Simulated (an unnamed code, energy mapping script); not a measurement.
**Spin model of CrSe2 in the CdI2 structure from collinear orders (isotropic strain to volume × 0.94)**

Aim: the exchange couplings of CrSe2 in the CdI2 structure from the energies of a few collinear orders, and the ordering temperature that they give.

Method: PBEsol with U = 2.45 eV on Cr d, ortho-atomic projectors; plane waves, U on orthogonalised atomic orbitals unless named otherwise, collinear spin, no spin–orbit coupling, in the unnamed code.

## 1. The structure

The structure is trigonal, space group P-3m1 (No. 164). The conventional cell has a = 3.523 Å, b = 3.523 Å, c = 5.308 Å, α = 90.00°, β = 90.00°, γ = 120.00°. Nearest to Cr lie 6 Se at 2.47 Å. Nearest to Se lie 3 Cr at 2.47 Å. CdI2 prototype, lattice guessed from radii. Farther neighbours and most contacts between anions are not listed.

This cell was built for the study (CdI2 prototype, lattice guessed from radii), not taken from an experiment; the compound need not form in this structure.

The parent cell was relaxed beforehand in the unnamed code under PBE with U = 4.02 eV on Cr d, ortho-atomic projectors, D3(BJ) dispersion, from parallel moments.

This cell differs from the relaxed one by: isotropic strain to volume × 0.94. Atoms follow the cell and are not relaxed.

The U corrects the self-interaction that lets semilocal functionals spread d and f electrons too far. Its value here is typed, not computed.

## 2. A run to fix the orbital filling

A corrected shell can settle in several orbital fillings. One parallel run, with an occupation width a fifth wider than the orders use, therefore is to supply the occupation matrices. All orders start from them.

File input.yaml:

```yaml
crystal:
  lattice:
    - [3.5225896545, 0.0, 0.0]
    - [-1.7612948272, 3.0506521284, 0.0]
    - [0.0, 0.0, 5.3078418792]
  atoms:
    - { symbol: Cr, position: [0.0, 0.0, 0.0], spin: 3.0 }
    - { symbol: Se, position: [0.333333333, 0.666666667, 0.265310195] }
    - { symbol: Se, position: [0.666666667, 0.333333333, 0.734689805] }
magnetization:
  spin_polarized: true
kpoints:
  mp_grid: { grid: [12, 12, 7] }
hamiltonian:
  xc: pbesol
  hubbard:
    sites: [{ species: Cr, l: d, u_eff: 2.45 }]
    projectors: ortho-atomic
scf:
  occupations: { method: fermi_dirac, width: 0.036 }
output:
  eigenvalues: true
```

Command:

```console
$ dft run input.yaml --threads 4 --pin off --max-ram 8192MiB --backend cpu --events-out ev --progress --plain --runs-dir out
```

Numbers of over 12 decimals in the logs are rounded to 6 here.

The log of the run:

```text
Engine: dft, aarch64-unknown-linux-gnu
Pseudopotentials: kind: paw
Pseudopotential: Cr, paw, valence charge 14, recommended cutoff 420 eV (normal), Cr.paw
Pseudopotential: Se, paw, valence charge 16, recommended cutoff 420 eV (normal), Se.paw
Functional definition: PBEsol
  exchange = pbesol_x
  correlation = pbesol_c
Crystal: 3 atoms, lattice volume = 57.039 Å³
Basis set: ecut = 420 eV, 1103 PW (Γ)
Bands: 30, of which v1, the nominal top of the filled ones, is band 23 counted from 1 (22 counted from 0)
Symmetry: 12 space group operations
Space group: P-3m1 (ITA 164), of the structure as read, at distance tolerance 3.8e-5 Å
Magnetic group: BNS 164.85 (UNI 1315), of the structure as read, at distance tolerance 3.8e-5 Å
k-points: 112 of 1008
Non-local potential: Cr, projectors of the file, l = 0: 3, l = 1: 2, l = 2: 3, l = 3: 1
Non-local potential: Se, projectors of the file, l = 0: 2, l = 1: 2, l = 2: 3, l = 3: 1
PAW form: soft (Blöchl's): semilocal exchange-correlation on the pseudo side does not see the compensation charge
PAW frozen core: Cr, regenerated for the run's functional, and the local potential with it (the file was generated under x = pbe(κ = 0.804, μ = 0.219515), c = pbe(β = 0.066725))
PAW frozen core: Se, regenerated for the run's functional, and the local potential with it (the file was generated under x = pbe(κ = 0.804, μ = 0.219515), c = pbe(β = 0.066725))
PAW one-centre angular grid: Cr, 590 points (default); XC on 64 Gauss nodes
PAW one-centre angular grid: Se, 590 points (default); XC on 64 Gauss nodes
Initial density: superposition of atomic densities (chi_scale 0.1, normalization cell, long waves kept (reshape's long-wave potential 0.03 eV rms))
Starting moments: Σ|m| = 3 μB on 1 of 3 sites
Initial wavefunctions: pseudopotential atomic-orbital guess
Functional: x = pbesol(κ = 0.804, μ = 0.123457), c = pbesol(β = 0.046)
SCF iter   1: F=—  HF=-14197.090840 eV  |F-HF|=—  |Δ(HF+E_count)|=         —  Δρ=3.42e-2 (↑3.42e-2 ↓2.59e-2)  dr2=2.01e0  dr2_m=2.38e-1  M=2.557 μB ∫|m|=3.548 μB  β_m=1.00  ethr=3.10e-3  ⟨swp⟩=5.2  Hψ=24562  notcnv=0
preconditioner: auto → Kerker (q_TF=auto, 2.632 Å⁻¹)  [metal: Δε(μ)=0.012 eV  Ē_g=9.666 eV  σ=0.036 eV  W_gap=0.08  n_scr=22 (ndim 8)  ℏωp=20.9 eV  f_vac=0.003  D(μ)=1.24/eV (n_scr^D=2)]
spin=Collinear: Kerker preconditioning applied to the charge; magnetization (m = ρ↑ − ρ↓) channel mixes plain (no charge-response kernel on spin).
SCF iter   2: F=—  HF=-14197.334972 eV  |F-HF|=—  |Δ(HF+E_count)|=   2.44e-1  Δρ=1.71e-2 (↑1.71e-2 ↓1.68e-2)  dr2=1.31e0  dr2_m=9.60e-3  M=2.504 μB ∫|m|=3.796 μB  β_m=1.00  ethr=3.10e-3  ⟨swp⟩=2.0  Hψ=9631  notcnv=0  defer=414
[...]
SCF iter  18: F=—  HF=-14197.107863 eV  |F-HF|=—  |Δ(HF+E_count)|=   2.25e-5  Δρ=6.98e-5 (↑4.87e-5 ↓6.98e-5)  dr2=3.76e-7  dr2_m=1.77e-6  M=2.511 μB ∫|m|=3.736 μB  β_m=0.78  ethr=1.17e-8  ⟨swp⟩=2.2  Hψ=11713  notcnv=0  defer=415
SCF iter  19: F=—  HF=-14197.107867 eV  |F-HF|=—  |Δ(HF+E_count)|=   4.24e-6  Δρ=1.41e-5 (↑1.07e-5 ↓1.41e-5)  dr2=8.43e-8  dr2_m=7.06e-8  M=2.511 μB ∫|m|=3.736 μB  β_m=0.89  ethr=2.17e-10  ⟨swp⟩=6.3  Hψ=25616  notcnv=0
iter 20 met the thresholds in force, and the SCF goes on: an eigenvalue changes by 0.85 meV, over its tolerance of 0.50 meV (output.eigenvalues, Limitations)
SCF iter  20: F=-14197.107868 eV  HF=-14197.107868 eV  |F-HF|=2.40e-8  |Δ(HF+E_count)|=   1.25e-7  Δρ=3.55e-6 (↑3.55e-6 ↓1.72e-6)  dr2=2.43e-8  dr2_m=9.86e-10  M=2.511 μB ∫|m|=3.735 μB  β_m=0.89  ethr=1.83e-10  ⟨swp⟩=2.7  Hψ=15391  notcnv=0
SCF iter  21: F=-14197.107868 eV  HF=-14197.107868 eV  |F-HF|=3.31e-9  |Δ(HF+E_count)|=   1.25e-9  Δρ=1.82e-6 (↑1.82e-6 ↓8.82e-7)  dr2=3.56e-9  dr2_m=1.77e-10  M=2.511 μB ∫|m|=3.735 μB  ethr=5.28e-11  ⟨swp⟩=1.2  Hψ=19530  notcnv=0
SCF 1 converged in 21 iterations: F = -14197.107868 eV  dr2 = 3.56e-9
[...]
SCF converged after 21 iterations
an eigenvalue changed by more than its tolerance at an iteration that met the thresholds in force, so the SCF went on 1 time: the last check found none over its tolerance
Magnetization: 2.5113 μB (24.2556 up, 21.7444 down)
Absolute magnetization: 3.7051 μB (∫|ρ↑−ρ↓|, with the PAW one-centre terms)
Spin contamination: 0.3813 ħ² per cell (⟨S²⟩ above its minimum at these occupations)
Per-site moments (μB) at R_I (Å): [(2.789597, 1.020411), (-0.218188, 1.020411), (-0.218188, 1.020411)]
Free energy (F): -14197.107868 eV
Harris-Foulkes:  -14197.107868 eV  (|F-HF|=3.31e-9)
Internal energy: -14197.101538 eV  (E = F + TS)
E sigma→0 (E₀):  -14197.104703 eV
Entropy (-TS):   -0.006330 eV (-2.110 meV/atom)
Fermi energy:    10.800477 eV
--- Per-component energies (eV) ---
  E_band       = -926.724497
  E_kinetic    = 580.447766
  E_local      = -6101.000302  (includes V_loc(G=0)·N_el)
  E_nonlocal   = -1100.559469
  E_hartree    = 2939.076163
  E_xc         = -345.038906
  E_vxc        = -373.429778  (∫ρ·V_xc dr)
  E_hubbard    = 1.584189  (on-site DFT+U / exact-exchange correction)
  E_vhub       = -2.843067  (the Hubbard potential's part of the band-sum identity)
  E_paw        = -4905.993168  (= ΣΔE_a)
  E_vpaw       = 192.505537  (= ΣTr[D̂ρ^β])
  E_aug_tail   = -0.000836  (compensation charges beyond the density's cutoff)
  E_ewald      = -5267.793874
  E_core_change = 2.176900  (= ΣΔE_core)
  E_smearing   = -0.006330  (= −TS)
  E_closure    = -0.000000  (closes the sum)
  Σ components = -14197.107868   (vs F -14197.107868, Δ=0.00e0)
--- Band table (eV; the first three rows and the last of 224) ---
  k-point 0 ↑: bands = [... 19 lower, 9.0176, 9.0176, 9.4324, 11.7560, 11.7560, 12.6230, 13.4374, 13.4374, ... 3 higher]
  k-point 1 ↑: bands = [... 19 lower, 9.0123, 9.0123, 9.3880, 11.6385, 11.6385, 12.1714, 13.5891, 13.5891, ... 3 higher]
  k-point 2 ↑: bands = [... 19 lower, 9.0005, 9.0005, 9.1979, 11.2880, 11.4175, 11.4175, 13.8935, 13.8935, ... 3 higher]
  k-point 111 ↓: bands = [... 19 lower, 7.6089, 9.7838, 9.7838, 14.0270, 14.2263, 14.2263, 15.2192, 15.2192, ... 3 higher]
Occupation matrices written to <dir>
```

Run time: 11 s. Hardware: 4 threads of Arm Neoverse V1, shared host; peak memory 0.6 GiB.

Reading the cycles: dr2 is the Hartree energy of the density residual (eV), the measure of convergence; HF is the Harris–Foulkes estimate of the energy, which meets the free energy F at convergence.

This step gave:

| Item | Value |
| --- | --- |
| final state | ferromagnetic |
| electrons in the corrected shells | 4.907 e |
| largest moment | 2.79 μB |

## 3. Parallel start in cell A (6 atoms)

Each cell gets its own parallel run on the same mesh, so that most of the mesh error cancels in the differences.

File input.yaml:

```yaml
crystal:
  lattice:
    - [-3.5225896545, 0.0, 0.0]
    - [0.0, 0.0, -5.3078418792]
    - [0.0, -6.1013042567, 0.0]
  atoms:
    - { symbol: Cr, position: [0.5, 0.0, 0.5], spin: 3.0 }
    - { symbol: Cr, position: [0.0, 0.0, 0.0], spin: 3.0 }
    - { symbol: Se, position: [0.500000001, 0.734689805, 0.166666666] }
    - { symbol: Se, position: [0.0, 0.734689805, 0.666666666] }
    - { symbol: Se, position: [0.0, 0.265310195, 0.333333334] }
    - { symbol: Se, position: [0.499999999, 0.265310195, 0.833333334] }
magnetization:
  spin_polarized: true
kpoints:
  mp_grid: { grid: [10, 7, 6] }
hamiltonian:
  xc: pbesol
  hubbard:
    sites:
      - { species: Cr, l: d, u_eff: 2.45 }
      - { site: 0, l: d, u_eff: 2.45, starting_ns: [{ spin: up, occupation_matrix: cr1_major }, { spin: down, occupation_matrix: cr1_minor }] }
      - { site: 1, l: d, u_eff: 2.45, starting_ns: [{ spin: up, occupation_matrix: cr1_major }, { spin: down, occupation_matrix: cr1_minor }] }
    projectors: ortho-atomic
    occupation_matrices:
      cr1_major:
        matrix:
          - [0.954, 0.0, 0.0, 0.0, 0.0]
          - [0.0, 0.694, 0.0, 0.0, -0.167]
          - [0.0, 0.0, 0.694, -0.167, 0.0]
          - [0.0, 0.0, -0.167, 0.84, 0.0]
          - [0.0, -0.167, 0.0, 0.0, 0.84]
      cr1_minor:
        matrix:
          - [0.084, 0.0, 0.0, 0.0, 0.0]
          - [0.0, 0.238, 0.0, 0.0, 0.106]
          - [0.0, 0.0, 0.238, 0.106, 0.0]
          - [0.0, 0.0, 0.106, 0.163, 0.0]
          - [0.0, 0.106, 0.0, 0.0, 0.163]
scf:
  occupations: { method: fermi_dirac, width: 0.03 }
output:
  eigenvalues: true
```

The log of the run:

```text
[...]
Crystal: 6 atoms, lattice volume = 114.078 Å³
Basis set: ecut = 420 eV, 2223 PW (Γ)
Bands: 59, of which v1, the nominal top of the filled ones, is band 46 counted from 1 (45 counted from 0)
Symmetry: 8 space group operations
[...]
k-points: 132 of 420
[...]
Starting moments: Σ|m| = 6 μB on 2 of 6 sites
[...]
SCF iter   1: F=—  HF=-28394.556696 eV  |F-HF|=—  |Δ(HF+E_count)|=         —  Δρ=3.71e-2 (↑3.71e-2 ↓2.62e-2)  dr2=3.87e0  dr2_m=5.59e-1  M=5.191 μB ∫|m|=6.863 μB  β_m=1.00  ethr=3.10e-3  ⟨swp⟩=5.9  Hψ=51115  notcnv=0  defer=11
[...]
SCF iter   5: F=—  HF=-28394.207707 eV  |F-HF|=—  |Δ(HF+E_count)|=   2.01e-2  Δρ=1.18e-3 (↑1.18e-3 ↓1.05e-3)  dr2=7.07e-3  dr2_m=4.79e-5  M=5.003 μB ∫|m|=7.578 μB  β_m=0.30  ethr=6.24e-5  ⟨swp⟩=2.4  Hψ=28212  notcnv=0  defer=1328
[...]
spin-set hold released at iteration 5 (site moments contracting): the magnetisation degrees of freedom join the quasi-Newton model from the next iteration; the mixer history was flushed
SCF iter   6: F=—  HF=-28394.207735 eV  |F-HF|=—  |Δ(HF+E_count)|=   2.77e-5  Δρ=8.14e-4 (↑8.14e-4 ↓7.47e-4)  dr2=2.43e-3  dr2_m=9.20e-5  M=4.998 μB ∫|m|=7.562 μB  β_m=0.53  ethr=7.69e-6  ⟨swp⟩=2.0  Hψ=28360  notcnv=0  defer=1328
[...]
SCF iter  14: F=-28394.215901 eV  HF=-28394.215901 eV  |F-HF|=1.24e-9  |Δ(HF+E_count)|=   1.66e-8  Δρ=6.80e-7 (↑4.80e-7 ↓6.80e-7)  dr2=1.42e-9  dr2_m=1.29e-10  M=5.011 μB ∫|m|=7.484 μB  ethr=1.09e-10  ⟨swp⟩=1.0  Hψ=32893  notcnv=0
SCF 1 converged in 14 iterations: F = -28394.215901 eV  dr2 = 1.42e-9
[...]
SCF converged after 14 iterations
Magnetization: 5.0110 μB (48.5055 up, 43.4945 down)
Absolute magnetization: 7.4225 μB (∫|ρ↑−ρ↓|, with the PAW one-centre terms)
[...]
Per-site moments (μB) at R_I (Å): [(2.790499, 1.020411), (2.790499, 1.020411), (-0.220452, 1.020411), (-0.220452, 1.020411), (-0.220452, 1.020411), (-0.220452, 1.020411)]
Free energy (F): -28394.215901 eV
[...]
Internal energy: -28394.208385 eV  (E = F + TS)
E sigma→0 (E₀):  -28394.212143 eV
Entropy (-TS):   -0.007515 eV (-1.253 meV/atom)
Fermi energy:    10.804202 eV
[...]
--- Specified on-site occupations, and those of the state reported ---
  electrons in the specified blocks: 9.8160 specified, 9.8156 found
  site 0 (l=d) ↑: largest change of an orbital's occupation 0.0011; electrons 4.0220 specified, 4.0230 found; spectral distance 0.0009
[...]
site 1 (l=d) ↓: largest change of an orbital's occupation 0.0007; electrons 0.8860 specified, 0.8848 found; spectral distance 0.0008
[...]
--- Band table (eV; the first three rows and the last of 264) ---
  k-point 0 ↑: bands = [... 42 lower, 9.1645, 9.3934, 9.3959, 9.4355, 9.9680, 11.7573, 11.7580, 12.6231, ... 9 higher]
  k-point 1 ↑: bands = [... 42 lower, 8.9558, 9.3870, 9.4584, 9.7581, 10.1165, 11.2593, 11.6112, 12.2589, ... 9 higher]
  k-point 2 ↑: bands = [... 42 lower, 8.7822, 9.2283, 9.6446, 10.2463, 10.4122, 10.4379, 11.2374, 11.5429, ... 9 higher]
  k-point 131 ↓: bands = [... 42 lower, 10.1854, 10.1854, 13.5002, 13.5002, 14.1939, 14.1939, 14.3065, 14.3065, ... 9 higher]
Occupation matrices written to <dir>
```

Wall time 35 s (4 threads); peak memory 1.5 GiB.

Spin moment in the sphere by atom:

```
atom  spin moment in the sphere (μB)
 Cr1                            2.79
 Cr2                            2.79
 Se3                           -0.22
 Se4                           -0.22
 Se5                           -0.22
 Se6                           -0.22
```

The run ends ferromagnetic.

## 4. Compensated +− start in cell A (6 atoms)

This order reverses 4 of the 6 neighbours at 3.52 Å, 0 of the 2 neighbours at 5.31 Å and 4 of the 6 neighbours at 6.10 Å, counted for an average magnetic atom.

input.yaml: that of step 3 with these lines changed.

```diff
@@ -7,3 +7,3 @@
     - { symbol: Cr, position: [0.5, 0.0, 0.5], spin: 3.0 }
-    - { symbol: Cr, position: [0.0, 0.0, 0.0], spin: 3.0 }
+    - { symbol: Cr, position: [0.0, 0.0, 0.0], spin: -3.0 }
     - { symbol: Se, position: [0.500000001, 0.734689805, 0.166666666] }
@@ -22,3 +22,3 @@
       - { site: 0, l: d, u_eff: 2.45, starting_ns: [{ spin: up, occupation_matrix: cr1_major }, { spin: down, occupation_matrix: cr1_minor }] }
-      - { site: 1, l: d, u_eff: 2.45, starting_ns: [{ spin: up, occupation_matrix: cr1_major }, { spin: down, occupation_matrix: cr1_minor }] }
+      - { site: 1, l: d, u_eff: 2.45, starting_ns: [{ spin: up, occupation_matrix: cr1_minor }, { spin: down, occupation_matrix: cr1_major }] }
     projectors: ortho-atomic
```

The log of the run:

```text
[...]
Crystal: 6 atoms, lattice volume = 114.078 Å³
Basis set: ecut = 420 eV, 2223 PW (Γ)
Bands: 59, of which v1, the nominal top of the filled ones, is band 46 counted from 1 (45 counted from 0)
Symmetry: 4 space group operations
[...]
k-points: 132 of 420
[...]
Starting moments: Σ|m| = 6 μB on 2 of 6 sites
Starting magnetic order: antiferromagnet; a translation exchanges its spin sublattices: spin-degenerate at every k-point
[...]
the translation (0.5, 0, 0.5) carries every atom to within crystal.symmetry.tolerance of an atom of its element with the starting moment reversed, but both spin channels are solved: the dense FFT box has an odd point count along it
SCF iter   1: F=—  HF=-28394.409550 eV  |F-HF|=—  |Δ(HF+E_count)|=         —  Δρ=3.17e-2 (↑3.17e-2 ↓3.17e-2)  dr2=3.64e0  dr2_m=5.24e-1  M=0.000 μB ∫|m|=6.481 μB  β_m=1.00  ethr=3.10e-3  ⟨swp⟩=5.5  Hψ=50260  notcnv=0  defer=131
[...]
SCF iter  15: F=-28394.066797 eV  HF=-28394.066797 eV  |F-HF|=2.77e-9  |Δ(HF+E_count)|=   2.41e-8  Δρ=1.26e-6 (↑1.26e-6 ↓1.03e-6)  dr2=4.31e-9  dr2_m=6.09e-10  M=0.000 μB ∫|m|=6.736 μB  ethr=1.09e-10  ⟨swp⟩=7.2  Hψ=48035  notcnv=0
SCF 1 converged in 15 iterations: F = -28394.066797 eV  dr2 = 4.31e-9
[...]
SCF converged after 15 iterations
Magnetization: 0.0000 μB (46.0000 up, 46.0000 down)
Absolute magnetization: 6.7312 μB (∫|ρ↑−ρ↓|, with the PAW one-centre terms)
[...]
Per-site moments (μB) at R_I (Å): [(2.749312, 1.020411), (-2.749311, 1.020411), (0.054136, 1.020411), (-0.054136, 1.020411), (-0.054136, 1.020411), (0.054136, 1.020411)]
Free energy (F): -28394.066797 eV
[...]
Internal energy: -28394.056483 eV  (E = F + TS)
E sigma→0 (E₀):  -28394.061640 eV
Entropy (-TS):   -0.010314 eV (-1.719 meV/atom)
Fermi energy:    10.866264 eV
[...]
--- Specified on-site occupations, and those of the state reported ---
  electrons in the specified blocks: 9.8160 specified, 9.7983 found
[...]
--- Band table (eV; the first three rows and the last of 264) ---
  k-point 0 ↑: bands = [... 42 lower, 9.6060, 9.8925, 11.6458, 11.6489, 12.4961, 12.9071, 12.9910, 13.1806, ... 9 higher]
  k-point 1 ↑: bands = [... 42 lower, 9.6526, 9.9457, 11.0862, 11.4214, 12.2021, 13.0869, 13.1975, 13.1994, ... 9 higher]
  k-point 2 ↑: bands = [... 42 lower, 9.8826, 10.1263, 10.4440, 10.9896, 11.5535, 13.1616, 13.3907, 13.5677, ... 9 higher]
  k-point 131 ↓: bands = [... 42 lower, 9.4717, 9.7131, 9.7571, 10.0188, 10.3367, 13.1072, 13.3164, 14.0138, ... 9 higher]
Occupation matrices written to <dir>
```

It took 38 s on 4 threads; peak memory 1.6 GiB; 2.5 min of CPU time.

Spin moment in the sphere by atom:

```
atom  spin moment in the sphere (μB)
 Cr1                            2.75
 Cr2                           -2.75
 Se3                            0.05
 Se4                           -0.05
 Se5                           -0.05
 Se6                            0.05
```

The run ends antiferromagnetic, 75.25 meV a magnetic atom above the parallel order of its cell (energies taken at zero occupation width, not the printed F).

## 5. Order 3: parallel, cell B of 6 atoms

The parallel order again, as the reference for this cell.

This run holds the same structure in another cell (b 5.308 → 3.523 Å, c 6.101 → 10.616 Å, γ 90.0 → 120.0°).

File input.yaml:

```yaml
crystal:
  lattice:
    - [3.5225896545, 0.0, 0.0]
    - [-1.7612948272, 3.0506521284, 0.0]
    - [0.0, 0.0, 10.6156837585]
  atoms:
    - { symbol: Cr, position: [0.0, 0.0, 0.0], spin: 3.0 }
    - { symbol: Cr, position: [0.0, 0.0, 0.5], spin: 3.0 }
    - { symbol: Se, position: [0.333333333, 0.666666667, 0.132655098] }
    - { symbol: Se, position: [0.333333333, 0.666666667, 0.632655098] }
    - { symbol: Se, position: [0.666666667, 0.333333333, 0.367344902] }
    - { symbol: Se, position: [0.666666667, 0.333333333, 0.867344902] }
magnetization:
  spin_polarized: true
kpoints:
  mp_grid: { grid: [12, 12, 4] }
hamiltonian:
  xc: pbesol
  hubbard:
    sites:
      - { species: Cr, l: d, u_eff: 2.45 }
      - { site: 0, l: d, u_eff: 2.45, starting_ns: [{ spin: up, occupation_matrix: cr1_major }, { spin: down, occupation_matrix: cr1_minor }] }
      - { site: 1, l: d, u_eff: 2.45, starting_ns: [{ spin: up, occupation_matrix: cr1_major }, { spin: down, occupation_matrix: cr1_minor }] }
    projectors: ortho-atomic
    occupation_matrices:
      cr1_major:
        matrix:
          - [0.954, 0.0, 0.0, 0.0, 0.0]
          - [0.0, 0.694, 0.0, 0.0, -0.167]
          - [0.0, 0.0, 0.694, -0.167, 0.0]
          - [0.0, 0.0, -0.167, 0.84, 0.0]
          - [0.0, -0.167, 0.0, 0.0, 0.84]
      cr1_minor:
        matrix:
          - [0.084, 0.0, 0.0, 0.0, 0.0]
          - [0.0, 0.238, 0.0, 0.0, 0.106]
          - [0.0, 0.0, 0.238, 0.106, 0.0]
          - [0.0, 0.0, 0.106, 0.163, 0.0]
          - [0.0, 0.106, 0.0, 0.0, 0.163]
scf:
  occupations: { method: fermi_dirac, width: 0.03 }
output:
  eigenvalues: true
```

The log of the run:

```text
[...]
Crystal: 6 atoms, lattice volume = 114.078 Å³
Basis set: ecut = 420 eV, 2225 PW (Γ)
Bands: 59, of which v1, the nominal top of the filled ones, is band 46 counted from 1 (45 counted from 0)
Symmetry: 24 space group operations
[...]
k-points: 69 of 576
[...]
Starting moments: Σ|m| = 6 μB on 2 of 6 sites
[...]
k-point 1 ↑: bands = [... 42 lower, 9.0161, 9.4008, 10.8516, 11.3094, 11.3094, 11.6651, 11.6651, 12.2716, ... 9 higher]
  k-point 2 ↑: bands = [... 42 lower, 9.2688, 9.2688, 11.4733, 11.4733, 11.4733, 11.4733, 11.5102, 11.5102, ... 9 higher]
  k-point 68 ↓: bands = [... 42 lower, 9.3064, 9.3064, 13.9634, 13.9634, 14.1832, 14.1832, 14.1832, 14.1832, ... 9 higher]
Occupation matrices written to <dir>
[key lines of the parts left out:]
SCF converged after 14 iterations
Magnetization: 4.9973 μB (48.4987 up, 43.5013 down)
Free energy (F): -28394.213939 eV
Fermi energy:    10.791614 eV
```

Elapsed: 20 s, on 4 threads; peak memory 1 GiB.

The run ends ferromagnetic. For each magnetic atom its energy differs from the parallel run of the first cell by 1.18 meV, an error that one common reference would have brought in.

[end of part 1 of 2]

[Logs and program files are shortened in this print: banners, set-up blocks, solver, clock and traceback lines can be left out without a mark of their own.]

[Logs are printed without paths, hosts, clocks, repeated set-up lines and the standing remarks that a program may print on its own settings, such as how far it seeks lower states.]

[Hosts, paths, dates, database ids (printed as entryN), source tags and the programs' standing remarks are cut or masked in the printed files.]

[Where a cell is said to come from a database of computed structures, the database is the Materials Project.]
